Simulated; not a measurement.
# Ni(111) / 4 layers graphene / Ni(111) under bias

How much leaks through the barrier in Ni(111) / 4 layers graphene / Ni(111)?

Calculated with an electronic-structure code; plane-wave DFT, PBE+D3(BJ), PAW files, collinear spin; relaxation of a short slab with its lowest layers held; PAW set soft_1, in the first sound run; inputs show where later runs differ.

## Step 1: The starting structure

The cell holds 16 atoms: 8 Ni and 8 C. Cell: a = 2.492 Å, b = 2.492 Å, c = 41.457 Å, α = 90.0°, β = 90.0°, γ = 120.0°. It derives from C and Ni. Vacuum lies along c.

## Step 2: Relaxation of a short slab

The distances at the junction aren't known in advance. A short slab of four layers a side finds them cheaply; its lowest layers are held. D3(BJ) dispersion is added in case the barrier binds weakly; it also acts between the metal's atoms, where it tends to overbind.

b

Contents of input.yaml:

```yaml
crystal:
  lattice:
    - [2.4918442969, 0.0, 0.0]
    - [-1.2459221485, 2.1580004634, 0.0]
    - [0.0, 0.0, 41.4574940917]
  atoms:
    - { symbol: Ni, position: [0.0, 0.0, 0.1447265478], spin: 1.0 }
    - { symbol: Ni, position: [0.3333333333, 0.6666666667, 0.1938028944], spin: 1.0 }
    - { symbol: Ni, position: [0.6666666667, 0.3333333333, 0.242879241], spin: 1.0 }
    - { symbol: Ni, position: [0.0, 0.0, 0.2919555875], spin: 1.0 }
    - { symbol: C, position: [0.0, 0.0, 0.3426098793] }
    - { symbol: C, position: [0.3333333333, 0.6666666667, 0.3426098793] }
    - { symbol: C, position: [0.0, 0.0, 0.4234155351] }
    - { symbol: C, position: [0.6666666667, 0.3333333333, 0.4234155351] }
    - { symbol: C, position: [0.0, 0.0, 0.504221191] }
    - { symbol: C, position: [0.3333333333, 0.6666666667, 0.504221191] }
    - { symbol: C, position: [0.0, 0.0, 0.5850268468] }
    - { symbol: C, position: [0.6666666667, 0.3333333333, 0.5850268468] }
    - { symbol: Ni, position: [0.0, 0.0, 0.6356811386], spin: 1.0 }
    - { symbol: Ni, position: [0.3333333333, 0.6666666667, 0.6847574851], spin: 1.0 }
    - { symbol: Ni, position: [0.6666666667, 0.3333333333, 0.7338338317], spin: 1.0 }
    - { symbol: Ni, position: [0.0, 0.0, 0.7829101783], spin: 1.0 }
magnetization:
  spin_polarized: true
kpoints:
  mp_grid: { grid: [12, 12, 1] }
hamiltonian:
  xc: pbe
  dispersion: d3bj
  pseudopotentials: { kind: paw, paw: { folder: soft_1 } }
scf:
  occupations: { method: fermi_dirac, width: 0.1 }
relax:
  f_tol: 0.03
  max_steps: 80
  constraints: [{ sites: [0, 1] }]
output:
  write_potential: true
  write_density: true
  volumetric_format: npy
```

Command:

```sh
> dft run input.yaml --threads 4 --pin off --max-ram 15360MiB --backend cpu --events-out ev --progress --plain --runs-dir out
```

Numbers of over 12 decimals in the logs are rounded to 6 here.

The program printed:

```text
Warning: crystal.symmetry: narrowed to the stabiliser of the relax constraints — unitary ops 12 → 6; lowered at sites 0, 1, 14, 15 (the operations that carried what is held of a site onto what its image site leaves free; the constrained walk keeps no symmetry that its constraints do not admit)
Engine: dft, aarch64-unknown-linux-gnu
Pseudopotentials: kind: paw
Pseudopotential: Ni, paw, valence charge 18, recommended cutoff 420 eV (normal), soft_1/Ni.paw
Pseudopotential: C, paw, valence charge 4, recommended cutoff 420 eV (normal), soft_1/C.paw
Functional definition: PBE
  parameter kappa = 0.804
  parameter beta = 0.066725
  exchange = pbe_x(kappa = kappa, mu = beta*pi^2/3)
  correlation = pbe_c(beta = beta)
Crystal: 16 atoms, lattice volume = 222.934 Å³
Basis set: ecut = 420 eV, 4225 PW (Γ), exchange–correlation on 36×36×576 points (8 copies of the dense FFT grid, shifted against one another)
Bands: 111, of which v1, the nominal top of the filled ones, is band 88 counted from 1 (87 counted from 0)
Symmetry: 6 space group operations
k-points: 19 of 144 (time reversal used)
Non-local potential: Ni, projectors of the file, l = 0: 3, l = 1: 2, l = 2: 3, l = 3: 1
Non-local potential: C, projectors of the file, l = 0: 2, l = 1: 2, l = 2: 1
PAW form: soft (Blöchl's): semilocal exchange-correlation on the pseudo side does not see the compensation charge
PAW one-centre angular grid: Ni, 590 points (default); XC on 64 Gauss nodes
PAW one-centre angular grid: C, 110 points (default); XC on 64 Gauss nodes
Starting moments: Σ|m| = 8 μB on 8 of 16 sites
Initial wavefunctions: pseudopotential atomic-orbital guess
Functional: x = pbe(κ = 0.804, μ = 0.219515), c = pbe(β = 0.066725)
SCF iter   1: F=—  HF=-48724.029897 eV  |F-HF|=—  |Δ(HF+E_count)|=         —  Δρ=4.34e-2 (↑3.75e-2 ↓4.34e-2)  dr2=1.45e1  dr2_m=1.31e-1  M=7.125 μB ∫|m|=7.600 μB  β_m=0.30  ethr=3.10e-3  ⟨swp⟩=7.1  Hψ=17217  notcnv=0  defer=125
Mixer restart at iter 1: flushing history
preconditioner: auto → LDOS  [metal: Δε(μ)=0.010 eV  Ē_g=9.407 eV  σ=0.100 eV  W_gap=0.03  n_scr=34 (ndim 8)  ℏωp=26.3 eV  f_vac=0.286  D(μ)=14.69/eV (n_scr^D=194)]
spin=Collinear: LDOS preconditioning applied to the charge; magnetization (m = ρ↑ − ρ↓) channel mixes plain (no charge-response kernel on spin).
SCF iter   2: F=—  HF=-48723.167947 eV  |F-HF|=—  |Δ(HF+E_count)|=   8.62e-1  Δρ=2.42e-2 (↑2.42e-2 ↓2.38e-2)  dr2=6.94e0  dr2_m=6.42e-2  M=6.894 μB ∫|m|=7.462 μB  β_m=0.43  ethr=3.10e-3  ⟨swp⟩=2.4  Hψ=7445  notcnv=0  defer=336
SCF iter   3: F=—  HF=-48725.642680 eV  |F-HF|=—  |Δ(HF+E_count)|=    2.47e0  Δρ=1.45e-2 (↑1.45e-2 ↓1.27e-2)  dr2=3.13e0  dr2_m=5.05e-2  M=6.533 μB ∫|m|=7.252 μB  β_m=0.48  ethr=3.10e-3  ⟨swp⟩=2.4  Hψ=6855  notcnv=0  defer=336
SCF iter   4: F=—  HF=-48726.602863 eV  |F-HF|=—  |Δ(HF+E_count)|=   9.60e-1  Δρ=1.26e-2 (↑5.94e-3 ↓1.26e-2)  dr2=1.61e0  dr2_m=1.15e-1  M=5.942 μB ∫|m|=6.829 μB  β_m=0.54  ethr=1.78e-3  ⟨swp⟩=2.2  Hψ=5383  notcnv=0  defer=350
SCF iter   5: F=—  HF=-48727.037387 eV  |F-HF|=—  |Δ(HF+E_count)|=   4.35e-1  Δρ=7.00e-3 (↑6.64e-3 ↓7.00e-3)  dr2=1.54e-1  dr2_m=7.86e-2  M=5.437 μB ∫|m|=6.406 μB  β_m=0.68  ethr=9.13e-4  ⟨swp⟩=2.0  Hψ=6071  notcnv=0  defer=350
SCF iter   6: F=—  HF=-48727.120070 eV  |F-HF|=—  |Δ(HF+E_count)|=         —  Δρ=1.01e-2 (↑5.86e-3 ↓1.01e-2)  dr2=1.34e-1  dr2_m=1.05e-1  M=4.904 μB ∫|m|=5.809 μB  β_m=0.68  ethr=8.74e-5  ⟨swp⟩=2.7  Hψ=8774  notcnv=0  defer=354
SCF iter   7: F=—  HF=-48727.098221 eV  |F-HF|=—  |Δ(HF+E_count)|=   2.18e-2  Δρ=2.28e-3 (↑2.28e-3 ↓1.99e-3)  dr2=7.75e-2  dr2_m=2.87e-3  M=4.859 μB ∫|m|=5.718 μB  β_m=0.65  ethr=7.61e-5  ⟨swp⟩=2.0  Hψ=6414  notcnv=0  defer=359
SCF iter   8: F=—  HF=-48727.095710 eV  |F-HF|=—  |Δ(HF+E_count)|=   2.51e-3  Δρ=2.21e-3 (↑2.21e-3 ↓1.75e-3)  dr2=5.06e-2  dr2_m=1.20e-3  M=4.881 μB ∫|m|=5.723 μB  β_m=0.53  ethr=4.40e-5  ⟨swp⟩=2.0  Hψ=6354  notcnv=0  defer=360
SCF iter   9: F=—  HF=-48727.089171 eV  |F-HF|=—  |Δ(HF+E_count)|=   6.54e-3  Δρ=5.49e-4 (↑5.49e-4 ↓5.33e-4)  dr2=1.13e-3  dr2_m=4.53e-4  M=4.877 μB ∫|m|=5.711 μB  β_m=0.47  ethr=2.88e-5  ⟨swp⟩=2.0  Hψ=5598  notcnv=0  defer=358
SCF iter  10: F=—  HF=-48727.089092 eV  |F-HF|=—  |Δ(HF+E_count)|=   7.85e-5  Δρ=2.26e-4 (↑2.26e-4 ↓2.23e-4)  dr2=1.70e-4  dr2_m=9.24e-5  M=4.872 μB ∫|m|=5.700 μB  β_m=0.66  ethr=6.44e-7  ⟨swp⟩=2.5  Hψ=7866  notcnv=0  defer=358
SCF iter  11: F=—  HF=-48727.089231 eV  |F-HF|=—  |Δ(HF+E_count)|=   1.39e-4  Δρ=2.32e-4 (↑1.76e-4 ↓2.32e-4)  dr2=1.96e-4  dr2_m=1.09e-5  M=4.868 μB ∫|m|=5.690 μB  β_m=0.53  ethr=9.67e-8  ⟨swp⟩=2.3  Hψ=7227  notcnv=0  defer=357
SCF iter  12: F=—  HF=-48727.089195 eV  |F-HF|=—  |Δ(HF+E_count)|=   3.60e-5  Δρ=4.97e-5 (↑3.81e-5 ↓4.97e-5)  dr2=1.76e-5  dr2_m=2.83e-6  M=4.867 μB ∫|m|=5.686 μB  β_m=0.54  ethr=9.67e-8  ⟨swp⟩=2.1  Hψ=6496  notcnv=0  defer=356
SCF iter  13: F=—  HF=-48727.089196 eV  |F-HF|=—  |Δ(HF+E_count)|=   7.50e-7  Δρ=3.59e-5 (↑3.07e-5 ↓3.59e-5)  dr2=8.10e-6  dr2_m=3.49e-7  M=4.867 μB ∫|m|=5.686 μB  β_m=0.45  ethr=9.99e-9  ⟨swp⟩=2.2  Hψ=6137  notcnv=0  defer=356
SCF iter  14: F=—  HF=-48727.089195 eV  |F-HF|=—  |Δ(HF+E_count)|=   1.13e-6  Δρ=4.99e-5 (↑1.24e-5 ↓4.99e-5)  dr2=3.89e-5  dr2_m=8.31e-7  M=4.867 μB ∫|m|=5.686 μB  β_m=0.60  ethr=4.60e-9  ⟨swp⟩=2.0  Hψ=5729  notcnv=0  defer=356
SCF iter  15: F=-48727.089188 eV  HF=-48727.089195 eV  |F-HF|=6.88e-6  |Δ(HF+E_count)|=   4.33e-7  Δρ=2.40e-5 (↑8.32e-6 ↓2.40e-5)  dr2=7.32e-6  dr2_m=1.44e-7  M=4.867 μB ∫|m|=5.686 μB  ethr=4.60e-9  ⟨swp⟩=9.2  Hψ=31780  notcnv=0
SCF 1 converged in 15 iterations: F = -48727.089188 eV  dr2 = 7.32e-6
  greatest PAW one-centre occupation: 1.001 electrons in one spin orbital (limit 2), on the Ni atom at site 12 (counted from 0), in its partial waves of l = 1
relax step   1: F+E_penalty+E_count = -48727.08918837 eV  Δ(F+E_penalty+E_count) = +0.000e0 eV  max|allowed force component| = 2.567e-1 eV/Å  Δτ_max = 0.0000 Å  (15 SCF iters, dr2 threshold 2.25e-5 eV, accepted)
Initial density: handed on by an earlier stage of this run
Starting moments: Σ|m| = 8 μB on 8 of 16 sites; this step starts from the density that it was given
Initial wavefunctions: those handed on with the density
iter 1 solved again at ethr=2.12e-4 eV; its pass at ethr=3.10e-3 eV (dr2=3.73e-1 eV) is discarded
SCF iter   1: F=—  HF=-48727.183755 eV  |F-HF|=—  |Δ(HF+E_count)|=         —  Δρ=6.63e-3 (↑5.97e-3 ↓6.63e-3)  dr2=3.71e-1  dr2_m=8.28e-3  M=4.872 μB ∫|m|=5.686 μB  β_m=0.30  ethr=2.12e-4  ⟨swp⟩=1.1  Hψ=15681  notcnv=0  defer=339
[...]
iter 1 solved again at ethr=6.20e-11 eV; its pass at ethr=3.10e-3 eV (dr2=1.09e-7 eV) is discarded
SCF iter   1: F=—  HF=-48727.117326 eV  |F-HF|=—  |Δ(HF+E_count)|=         —  Δρ=4.23e-6 (↑3.04e-6 ↓4.23e-6)  dr2=1.09e-7  dr2_m=1.36e-8  M=4.857 μB ∫|m|=5.658 μB  β_m=0.65  ethr=6.20e-11  ⟨swp⟩=1.1  Hψ=10045  notcnv=0  defer=365
preconditioner: auto → LDOS  [metal: Δε(μ)=0.008 eV  Ē_g=9.404 eV  σ=0.100 eV  W_gap=0.02  n_scr=26 (ndim 8)  ℏωp=26.3 eV  f_vac=0.334  D(μ)=14.32/eV (n_scr^D=182)]
spin=Collinear: LDOS preconditioning applied to the charge; magnetization (m = ρ↑ − ρ↓) channel mixes plain (no charge-response kernel on spin).
SCF iter   2: F=—  HF=-48727.117326 eV  |F-HF|=—  |Δ(HF+E_count)|=   2.21e-8  Δρ=4.49e-6 (↑4.49e-6 ↓2.42e-6)  dr2=3.82e-7  dr2_m=5.61e-9  M=4.857 μB ∫|m|=5.658 μB  β_m=0.30  ethr=6.18e-11  ⟨swp⟩=2.1  Hψ=7573  notcnv=0  defer=365
SCF iter   3: F=—  HF=-48727.117326 eV  |F-HF|=—  |Δ(HF+E_count)|=   2.15e-8  Δρ=3.03e-6 (↑1.37e-6 ↓3.03e-6)  dr2=1.06e-7  dr2_m=4.01e-9  M=4.857 μB ∫|m|=5.658 μB  β_m=0.65  ethr=6.18e-11  ⟨swp⟩=2.0  Hψ=5803  notcnv=0  defer=365
SCF iter   4: F=—  HF=-48727.117326 eV  |F-HF|=—  |Δ(HF+E_count)|=   4.72e-9  Δρ=1.24e-6 (↑8.15e-7 ↓1.24e-6)  dr2=1.00e-8  dr2_m=5.51e-10  M=4.857 μB ∫|m|=5.658 μB  β_m=0.56  ethr=6.02e-11  ⟨swp⟩=1.2  Hψ=4227  notcnv=0  defer=365
SCF iter   5: F=—  HF=-48727.117326 eV  |F-HF|=—  |Δ(HF+E_count)|=   2.95e-9  Δρ=6.99e-6 (↑1.19e-6 ↓6.99e-6)  dr2=8.04e-7  dr2_m=1.75e-8  M=4.857 μB ∫|m|=5.658 μB  β_m=0.75  ethr=5.68e-12  ⟨swp⟩=2.1  Hψ=5828  notcnv=0  defer=365
SCF iter   6: F=-48727.117326 eV  HF=-48727.117326 eV  |F-HF|=1.34e-8  |Δ(HF+E_count)|=   2.76e-9  Δρ=1.11e-6 (↑5.32e-7 ↓1.11e-6)  dr2=1.36e-8  dr2_m=2.89e-10  M=4.857 μB ∫|m|=5.658 μB  ethr=5.68e-12  ⟨swp⟩=7.1  Hψ=25217  notcnv=0
SCF 4 converged in 6 iterations: F = -48727.117326 eV  dr2 = 1.36e-8
relax step   4: F+E_penalty+E_count = -48727.11732560 eV  Δ(F+E_penalty+E_count) = -4.149e-7 eV  max|allowed force component| = 2.425e-2 eV/Å  Δτ_max = 0.0000 Å  (6 SCF iters, accepted)
NSCF: frozen V_eff on 19 k-points
the band table was solved once a step of the walk had ended and its energy, with any forces and stress, was formed, with the checks that follow a solve (22151 applications of the Hamiltonian). They found nothing against the state; the energy, forces and stress were not computed again (output.eigenvalues in the input reference)
WARN: The output density's exchange-correlation potential varies sharply where the density is thin. Do not read a vacuum level from v_tot or v_xc, or from such a field of the output density. On a cell that repeats whose density bears no net charge and no dipole along the vacuum's axis use v_es (v_loc + v_h of the components); under efield.dipole_correction with no amplitude use v_es + v_field, which holds any externa [...]
an SCF from antiferromagnetic starting moments (-1.00, -1.00, -1.00, -1.00, 0.00, 0.00, 0.00, 0.00, 0.00, 0.00, 0.00, 0.00, 1.00, 1.00, 1.00, 1.00 Bohr magnetons, atom by atom) was not made, so that it is not known whether that order lies lower: the deck asks for what bars it, or types moments that do (magnetization.spin_polarized, in the input reference, names some of the keys), or the run goes by scf.lower_state_search: light, the default, which as a rule tries one only behind a close that has lost an order of both signs, or on which an open d or half-filled 4f shell of a PAW file has lost a moment that was set nearer to Hund's than to what is left; [rest of the remark cut]
SCF converged after 6 iterations
Magnetization: 4.8571 μB (90.4285 up, 85.5715 down)
Absolute magnetization: 5.6661 μB (∫|ρ↑−ρ↓|, with the PAW one-centre terms)
Spin contamination: 0.0802 ħ² per cell (⟨S²⟩ above its minimum at these occupations)
Per-site moments (μB) at R_I (Å): [(0.686684, 1.027886), (0.698038, 1.011852), (0.647650, 1.011852), (0.533327, 0.867615), (-0.011622, 0.593450), (0.019702, 0.593450), (6.482727098766501e-5, 0.593450), (0.000149366, 0.593450), (1.933771889643811e-5, 0.593450), (0.000178932, 0.593450), (-0.011612, 0.593450), (0.019740, 0.593450), (0.532346, 0.867102), (0.644989, 1.011162), (0.696604, 1.011162), (0.690916, 1.013559)]
Free energy (F): -48727.117326 eV
Harris-Foulkes:  -48727.117326 eV  (|F-HF|=1.34e-8)
Internal energy: -48726.655400 eV  (E = F + TS)
E sigma→0 (E₀):  -48726.886363 eV
Entropy (-TS):   -0.461926 eV (-28.870 meV/atom)
Fermi energy:    7.934164 eV
--- Per-component energies (eV) ---
  E_band       = -3795.700375
  E_kinetic    = 3420.815990
  E_local      = -268273.081235  (includes V_loc(G=0)·N_el)
  E_nonlocal   = -748.741220
  E_hartree    = 134144.911374
  E_xc         = -1276.240521
  E_vxc        = -1624.597154  (∫ρ·V_xc dr)
  E_paw        = -14057.499471  (= ΣΔE_a)
  E_vpaw       = -4859.920038  (= ΣTr[D̂ρ^β])
  E_aug_tail   = 0.007894  (compensation charges beyond the density's cutoff)
  E_ewald      = 98067.533912
  E_disp       = -4.362122  (pairwise vdW)
  E_smearing   = -0.461926  (= −TS)
  E_closure    = 0.000000  (closes the sum)
  Σ components = -48727.117326   (vs F -48727.117326, Δ=0.00e0)
--- Forces (eV/Å), atoms counted from 1 ---
  atom   1  Ni    -0.00000000     0.00000000     0.21920979
  atom   2  Ni     0.00000000    -0.00000000    -0.21205062
  atom   3  Ni     0.00000000    -0.00000000    -0.01447742
  atom   4  Ni     0.00000000     0.00000000    -0.00538811
  atom   5  C      0.00000000     0.00000000     0.02425136
  atom   6  C      0.00000000    -0.00000000     0.01279606
  atom   7  C      0.00000000    -0.00000000    -0.00945340
  atom   8  C      0.00000000     0.00000000     0.00392425
  atom   9  C      0.00000000     0.00000000     0.00438901
  atom  10  C     -0.00000000    -0.00000000    -0.00820480
  atom  11  C      0.00000000    -0.00000000    -0.01901955
  atom  12  C      0.00000000     0.00000000    -0.01107365
  atom  13  Ni    -0.00000000    -0.00000000    -0.00819630
  atom  14  Ni    -0.00000000     0.00000000    -0.00074965
  atom  15  Ni     0.00000000     0.00000000     0.01522124
  atom  16  Ni     0.00000000    -0.00000000     0.00880240
  max |Σ_I F_I| component: 1.94e-5 eV/Å
--- Band table (eV; the first three rows and the last of 38) ---
  k-point 0 ↑: bands = [... 84 lower, 6.7343, 6.7343, 7.0560, 7.0560, 7.0695, 7.0695, 7.2950, 7.2950, ... 19 higher]
  k-point 1 ↑: bands = [... 84 lower, 6.7496, 6.7642, 6.8175, 6.8240, 7.0574, 7.0695, 7.2708, 7.2744, ... 19 higher]
  k-point 2 ↑: bands = [... 84 lower, 6.7746, 6.7848, 6.8621, 6.8654, 7.0621, 7.0702, 7.3100, 7.3133, ... 19 higher]
  k-point 18 ↓: bands = [... 84 lower, 7.9446, 7.9533, 7.9557, 7.9975, 8.1663, 8.1676, 8.5794, 8.6189, ... 19 higher]
--- Relaxed structure (4 steps of the walk, 4 accepted, 0 SCFs on fresh bases) ---
  F+E_penalty+E_count = -48727.11732560 eV   max|allowed force component| = 2.425e-2 eV/Å
  atoms:
    - { symbol: Ni, position: [0.0, 0.0, 0.1447265478] }
    - { symbol: Ni, position: [0.333333, 0.666667, 0.193803] }
    - { symbol: Ni, position: [0.666667, 0.333333, 0.241726] }
    - { symbol: Ni, position: [3.997029607910916e-18, 0, 0.289792] }
    - { symbol: C, position: [3.849573989704542e-18, 0, 0.340526] }
    - { symbol: C, position: [0.333333, 0.666667, 0.340516] }
    - { symbol: C, position: [2.398148567986608e-18, 0, 0.422117] }
    - { symbol: C, position: [0.666667, 0.333333, 0.422100] }
    - { symbol: C, position: [-6.3255694213198385e-19, 0, 0.504564] }
    - { symbol: C, position: [0.333333, 0.666667, 0.504580] }
    - { symbol: C, position: [-6.192020068766644e-19, 0, 0.585362] }
    - { symbol: C, position: [0.666667, 0.333333, 0.585380] }
    - { symbol: Ni, position: [-7.112059970136194e-19, 0, 0.636066] }
    - { symbol: Ni, position: [0.333333, 0.666667, 0.684075] }
    - { symbol: Ni, position: [0.666667, 0.333333, 0.731949] }
    - { symbol: Ni, position: [5.383944549227545e-18, 0, 0.779995] }
```

Run time: 2.8 min. Hardware: 4 threads of Arm Neoverse V1, shared host; peak memory 1.2 GiB.

Step by step:

```csv
step,energy less that of the first step (eV),largest force component (eV/Å)
1,0.0000,0.2567
2,-0.0163,0.1534
3,-0.0281,0.0243
4,-0.0281,0.0243
```

The atoms that moved most (Å):

```csv
atom,dx,dy,dz,length
Ni16,0.000,0.000,-0.121,0.121
Ni4,0.000,0.000,-0.090,0.090
C6,0.000,0.000,-0.087,0.087
C5,0.000,0.000,-0.086,0.086
Ni15,0.000,0.000,-0.078,0.078
C8,0.000,0.000,-0.055,0.055
C7,0.000,0.000,-0.054,0.054
Ni3,0.000,0.000,-0.048,0.048
```

Final coordinates:

```cif
data_structure
_symmetry_space_group_name_H-M 'P 1'
_symmetry_Int_Tables_number 1
_cell_length_a 2.4918
_cell_length_b 2.4918
_cell_length_c 41.4575
_cell_angle_alpha 90.000
_cell_angle_beta 90.000
_cell_angle_gamma 120.000
_cell_volume 222.93
loop_
_atom_site_label
_atom_site_type_symbol
_atom_site_fract_x
_atom_site_fract_y
_atom_site_fract_z
_atom_site_occupancy
Ni1 Ni 0.00000 0.00000 0.14473 1
Ni2 Ni 0.33333 0.66667 0.19380 1
Ni3 Ni 0.66667 0.33333 0.24173 1
Ni4 Ni 0.00000 0.00000 0.28979 1
C5 C 0.00000 0.00000 0.34053 1
C6 C 0.33333 0.66667 0.34052 1
C7 C 0.00000 0.00000 0.42212 1
C8 C 0.66667 0.33333 0.42210 1
C9 C 0.00000 0.00000 0.50456 1
C10 C 0.33333 0.66667 0.50458 1
C11 C 0.00000 0.00000 0.58536 1
C12 C 0.66667 0.33333 0.58538 1
Ni13 Ni 0.00000 0.00000 0.63607 1
Ni14 Ni 0.33333 0.66667 0.68408 1
Ni15 Ni 0.66667 0.33333 0.73195 1
Ni16 Ni 0.00000 0.00000 0.78000 1
```

Numbers from this step:

```yaml
free_energy: -48727.1173 eV
energy_at_zero_smearing: -48726.8864 eV
fermi_energy: 7.934 eV
total_moment: 4.857 μB
absolute_magnetization: 5.666 μB
```

The largest force component on a free atom ends at 0.024 eV/Å, under the tolerance of 0.03, after 4 steps.

(Continued in part 2 of 3.)

[Logs are printed without paths, hosts, clocks, repeated set-up lines and the standing remarks that a program may print on its own settings, such as how far it seeks lower states.]

[Hosts, paths, dates, database ids (printed as entryN), source tags and the programs' standing remarks are cut or masked in the printed files.]
